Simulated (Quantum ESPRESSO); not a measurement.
# 2H-MoSe2, layer by layer, part 3 of 8

Wanted: polarisability and band edges of 2H-MoSe2, layer by layer.

Quantum ESPRESSO 7.5; plane-wave DFT, PBE, GBRV ultrasoft pseudopotentials.

So far. Step 2 (Variable-cell relaxation, 1 layer):  The last row is no step: it is a fresh SCF in the final cell with a new plane-wave basis, +0 meV from the row before. Step 3 (SCF with pw.x, 1 layer: no field): The run needed 11 iterations to bring the estimated error under 1e-09 Ry; the largest force on any atom, held or free, is 0.13 eV/Å.

### 6. Self-consistent run, 1 layer: field −0.1 V/Å

The field is reversed. With a mirror plane this checks symmetry and convergence alone; for a polar sheet it tests linearity.

Input file n1.f2.in:

```
&control
  prefix = 'n1.f2'
  outdir = './out'
  pseudo_dir = './pseudo'
  calculation = 'scf'
  tprnfor = .true.
  tefield = .true.
  dipfield = .true.
/
&system
  ibrav = 0
  nat = 3
  ntyp = 2
  ecutwfc = 40
  ecutrho = 200
  occupations = 'smearing'
  smearing = 'fd'
  degauss = 0.004
  edir = 3
  emaxpos = 0.97
  eopreg = 0.04
  eamp = -0.00194469
  nbnd = 17
/
&electrons
  conv_thr = 1e-09
  mixing_beta = 0.4
  electron_maxstep = 120
  mixing_mode = 'plain'
  startingpot = 'file'
/
ATOMIC_SPECIES
  Se  78.9710  se_pbe_v1.uspp.F.UPF
  Mo  95.9500  mo_pbe_v1.uspp.F.UPF
CELL_PARAMETERS angstrom
  3.28366507600000 0.00000000000000 0.00000000000000
  -1.64183253800000 2.84373737400000 0.00000000000000
  0.00000000000000 0.00000000000000 20.53106367400000
ATOMIC_POSITIONS crystal
  Se  0.333333333300 0.666666666700 0.418491764500
  Mo  0.000000000000 0.000000000000 0.500000000000
  Se  0.333333333300 0.666666666700 0.581508235500
K_POINTS automatic
  12 12 1 0 0 0
```

On the command line:

```bash
> cp -r out/n1.f0.save out/n1.f2.save
> OMP_NUM_THREADS=1 mpirun -n 4 pw.x -nk 4 -in n1.f2.in > n1.f2.out
```

Output:

```text
[banner, memory and clock lines left out]
Program PWSCF v.7.5 starts
[citation notice left out]

[...]
bravais-lattice index     =            0
     lattice parameter (alat)  =       6.2052  a.u.
     unit-cell volume          =    1293.7680 (a.u.)^3
     number of atoms/cell      =            3
     number of atomic types    =            2
     number of electrons       =        26.00
     number of Kohn-Sham states=           17
     kinetic-energy cutoff     =      40.0000  Ry
     charge density cutoff     =     200.0000  Ry
     scf convergence threshold =      1.0E-09
     mixing beta               =       0.4000
     number of iterations used =            8  plain     mixing
     Exchange-correlation= SLA  PW   PBE  PBE
                           (   1   4   3   4   0   0   0)

[...]
PseudoPot. # 1 for Se read from file:
     ./pseudo/se_pbe_v1.uspp.F.UPF
     Pseudo is Ultrasoft + core correction, Zval =  6.0
     Generated by new atomic code, or converted to UPF format
     Using radial grid of  877 points,  6 beta functions with:
                l(1) =   0
                l(2) =   0
                l(3) =   1
                l(4) =   1
                l(5) =   2
                l(6) =   2
     Q(r) pseudized with  8 coefficients,  rinner =    1.300   1.300   1.300
                                                       1.300   1.300

     PseudoPot. # 2 for Mo read from file:
     ./pseudo/mo_pbe_v1.uspp.F.UPF
     Pseudo is Ultrasoft + core correction, Zval = 14.0
     Generated by new atomic code, or converted to UPF format
     Using radial grid of  889 points,  6 beta functions with:
                l(1) =   0
                l(2) =   0
                l(3) =   1
                l(4) =   1
                l(5) =   2
                l(6) =   2
     Q(r) pseudized with  6 coefficients,  rinner =    1.000   1.000   1.000
                                                       1.000   1.000

     atomic species   valence    mass     pseudopotential
     Se                6.00    78.97100     Se( 1.00)
     Mo               14.00    95.95000     Mo( 1.00)

     No symmetry found

[...]
number of k points=    74  Fermi-Dirac smearing, width (Ry)=  0.0040
[...]
Dense  grid:    61555 G-vectors     FFT dimensions: (  27,  27, 180)

     Smooth grid:    44269 G-vectors     FFT dimensions: (  25,  25, 160)

     The initial density is read from file :
     ./out/n1.f2.save/charge-density

     negative rho (up, down):  2.805E-03 0.000E+00

     Adding external electric field

     Computed dipole along edir(3) :
        Dipole                0.0001 Ry au,          0.0001 Debye
        Dipole field          0.0000 Ry au,

        E field amplitude [Ha a.u.]: -1.9447E-03
        Potential amp.       -0.1449 Ry
        Total length         37.2462 bohr

     Starting wfcs are   21 randomized atomic wfcs

     per-process dynamical memory:    64.7 Mb

     Self-consistent Calculation

     iteration #  1     ecut=    40.00 Ry     beta= 0.40
     Davidson diagonalization with overlap
     ethr =  1.00E-05,  avg # of iterations =  8.8

     negative rho (up, down):  2.804E-03 0.000E+00

     Adding external electric field

     Computed dipole along edir(3) :
        Dipole               -0.2108 Ry au,         -0.5359 Debye
        Dipole field         -0.0020 Ry au,

        E field amplitude [Ha a.u.]: -1.9447E-03
        Potential amp.        0.0077 Ry
        Total length         37.2462 bohr

     total energy              =    -226.68768567 Ry
     estimated scf accuracy    <       0.01100641 Ry

     iteration #  2     ecut=    40.00 Ry     beta= 0.40
[...]
negative rho (up, down):  2.806E-03 0.000E+00

[...]
Dipole               -0.0524 Ry au,         -0.1332 Debye
[...]
E field amplitude [Ha a.u.]: -1.9447E-03
[...]
total energy              =    -226.68240037 Ry
     estimated scf accuracy    <       0.15134524 Ry

     iteration #  3     ecut=    40.00 Ry     beta= 0.40
[...]
negative rho (up, down):  2.805E-03 0.000E+00

[...]
Dipole               -0.0515 Ry au,         -0.1309 Debye
[...]
E field amplitude [Ha a.u.]: -1.9447E-03
[...]
total energy              =    -226.69370720 Ry
     estimated scf accuracy    <       0.00005681 Ry

     iteration #  4     ecut=    40.00 Ry     beta= 0.40
[...]
negative rho (up, down):  2.805E-03 0.000E+00

[...]
Dipole               -0.0525 Ry au,         -0.1335 Debye
[...]
E field amplitude [Ha a.u.]: -1.9447E-03
[...]
total energy              =    -226.69378017 Ry
     estimated scf accuracy    <       0.00002619 Ry

     iteration #  5     ecut=    40.00 Ry     beta= 0.40
[...]
negative rho (up, down):  2.805E-03 0.000E+00

[...]
Dipole               -0.0545 Ry au,         -0.1385 Debye
[...]
E field amplitude [Ha a.u.]: -1.9447E-03
[...]
total energy              =    -226.69378181 Ry
     estimated scf accuracy    <       0.00000590 Ry

     iteration #  6     ecut=    40.00 Ry     beta= 0.40
[...]
negative rho (up, down):  2.804E-03 0.000E+00

[...]
Dipole               -0.0544 Ry au,         -0.1383 Debye
[...]
E field amplitude [Ha a.u.]: -1.9447E-03
[...]
total energy              =    -226.69378300 Ry
     estimated scf accuracy    <       0.00000051 Ry

     iteration #  7     ecut=    40.00 Ry     beta= 0.40
[...]
negative rho (up, down):  2.804E-03 0.000E+00

[...]
Dipole               -0.0546 Ry au,         -0.1387 Debye
[...]
E field amplitude [Ha a.u.]: -1.9447E-03
[...]
total energy              =    -226.69378339 Ry
     estimated scf accuracy    <       0.00000004 Ry

     iteration #  8     ecut=    40.00 Ry     beta= 0.40
[...]
negative rho (up, down):  2.804E-03 0.000E+00

[...]
Dipole               -0.0546 Ry au,         -0.1389 Debye
[...]
E field amplitude [Ha a.u.]: -1.9447E-03
[...]
total energy              =    -226.69378340 Ry
     estimated scf accuracy    <          6.9E-09 Ry

     iteration #  9     ecut=    40.00 Ry     beta= 0.40
[...]
negative rho (up, down):  2.804E-03 0.000E+00

[...]
Dipole               -0.0545 Ry au,         -0.1386 Debye
[...]
E field amplitude [Ha a.u.]: -1.9447E-03
[...]
End of self-consistent calculation

          k = 0.0000 0.0000 0.0000 (  5575 PWs)   bands (ev):

   -61.2359 -35.3951 -35.1998 -35.1998 -14.6872 -13.6830  -5.8775  -2.5067
    -2.5067  -2.3348  -1.5102  -1.5102  -0.7511   2.5232   2.5232   2.7564
     2.7564

          k = 0.0000 0.0962 0.0000 (  5543 PWs)   bands (ev):

   -61.2342 -35.3913 -35.2182 -35.2040 -14.5905 -13.6293  -5.7584  -2.7570
    -2.6086  -2.4091  -1.6695  -1.3900  -0.7735   2.2404   2.3139   2.6074
     2.6689

[...]
the Fermi energy is     0.3531 ev

!    total energy              =    -226.69378340 Ry
     estimated scf accuracy    <          7.5E-10 Ry
     smearing contrib. (-TS)   =      -0.00000001 Ry
     internal energy E=F+TS    =    -226.69378340 Ry

     The total energy is F=E-TS. E is the sum of the following terms:
     one-electron contribution =   -1062.42457493 Ry
     hartree contribution      =     532.33834680 Ry
     xc contribution           =     -78.84053373 Ry
     ewald contribution        =     382.23316165 Ry
     electric field correction =      -0.00018318 Ry

     convergence has been achieved in   9 iterations

     negative rho (up, down):  2.804E-03 0.000E+00

     Forces acting on atoms (cartesian axes, Ry/au):

     atom    1 type  1   force =     0.00000001   -0.00000004   -0.00515922
     atom    2 type  2   force =    -0.00000002   -0.00000002    0.00040323
     atom    3 type  1   force =     0.00000001    0.00000005    0.00475599

     Total force =     0.007028     Total SCF correction =     0.000184

[...]
```

It took 26 s on 4 MPI ranks of Arm Neoverse V2, shared host; peak memory 0.56 GiB.

This step gave:

* Fermi energy: 0.3531 eV
* dipole along the normal: -0.02886 e·Å
* valence top, on the run's zero: -0.3986 eV
* conduction bottom, on the run's zero: 1.151 eV

### 7. Potential by pp.x, 1 layer

Input file n1.f1.pot.in:

```
&inputpp
  prefix = 'n1.f1'
  outdir = './out'
  filplot = 'n1.f1.pot.dat'
  plot_num = 11
/
```

On the command line:

```bash
> OMP_NUM_THREADS=1 mpirun -n 4 pp.x -in n1.f1.pot.in > n1.f1.pot.out
```

Run time: 0.86 s. Hardware: 4 MPI ranks; peak memory 0.1 GiB.

This step gave:

* slope of the potential above: 0.1000 eV/Å
* upper vacuum line continued to the top atoms, over the valence top: 5.174 eV
* slope of the potential below: 0.09995 eV/Å
* lower vacuum line continued to the bottom atoms, over the valence top: 5.399 eV

The slope in the vacuum is 0.100 eV/Å for an applied 0.10 V/Å, as it should be.

(Continued in part 4 of 8.)

[Logs are printed without paths, hosts, clocks, repeated set-up lines and the standing remarks that a program may print on its own settings, such as how far it seeks lower states.]

[Hosts, paths, dates, database ids (printed as entryN), source tags and the programs' standing remarks are cut or masked in the printed files.]

[Maps of the electrostatic potential energy from the unnamed code leave out the sawtooth potential of an applied field or a dipole correction, so their vacuum need not be flat; planar profiles and work functions include it.]
